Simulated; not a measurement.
## Ba(110): dipole of the cell against applied field, fitted and tested on a withheld row

System: Ba(110), 7 Ba in the cell. Cell as run: a = 4.347, b = 4.347, c = 39.298 Å, angles 90.0, 90.0, 70.5°, 7 atoms. From the study “How Ba(110) screens a field”.

Method: plane-wave DFT, LDA, built-in PAW; screening of a field by a metal slab. The program's warnings: xc potential rough in thin density. The atoms are held at bulk positions with the tabulated experimental lattice constant.

Computed values, one withheld:

```
applied field (V/Å)  dipole of the cell (e·Å)
               -0.1                   -0.2652
              -0.03                   -0.0795
                  0                    0.0000
               0.03                    0.0795
                0.1                    0.2651
               0.15                         ?
```

**Question.** What dipole of the cell should the row at applied field = 0.15 V/Å hold? Fit a suitable law to the other rows.

**Law.** In a weak field the induced dipole is proportional to the field, so the points should lie on a straight line whose intercept is the permanent dipole. In symbols, p = c0 + c1 F, with dipole of the cell in e·Å.

**Fit.** Least squares on 5 rows: the means are 0 for F and -2.0000e-5 for the value; the sums about the means are Sxx = 0.0218 and Sxy = 0.0578. So c1 = Sxy/Sxx = 2.65138 and c0 = -2.0000e-5 − c1 × 0 = -2.0000e-5.

```
applied field (V/Å)  computed       fit  computed − fit
               -0.1   -0.2652  -0.26516        -0.00004
              -0.03   -0.0795  -0.07956         0.00006
                  0    0.0000  -0.00002         0.00002
               0.03    0.0795   0.07952        -0.00002
                0.1    0.2651   0.26512        -0.00002
```

The slope, 2.65 e Å²/V, is the response of the cell; times 14.40 eV Å it is a polarisability volume α of 38.2 Å³. Over the cell's area of 17.82 Å², 4πα/A = 26.9 Å, which in a slab model is d (1 − 1/ε).

**Prediction.** At applied field = 0.15 V/Å the law predicts 0.39769 e·Å. The computed value is 0.3979 e·Å, 0.00021 above the prediction (0.1 % of it). The row lies beyond the fitted rows, so this is an extrapolation. The miss is 5.8 times the rms residual of the fit, 0.00004.

Wall times in the study that this comes from, which may hold more runs than are used here (SCF, LDA, Ba, 7 atoms, k-mesh 12×12×1, cutoff 420 eV): 6 runs, 2.4 to 3.1 min each, on 2 threads of Arm Neoverse V2, shared host.

[Logs are printed without paths, hosts, clocks, repeated set-up lines and the standing remarks that a program may print on its own settings, such as how far it seeks lower states.]

[Hosts, paths, dates, database ids (printed as entryN), source tags and the programs' standing remarks are cut or masked in the printed files.]

[Maps of the electrostatic potential energy from the program leave out the sawtooth potential of an applied field or a dipole correction, so their vacuum need not be flat; planar profiles and work functions include it.]
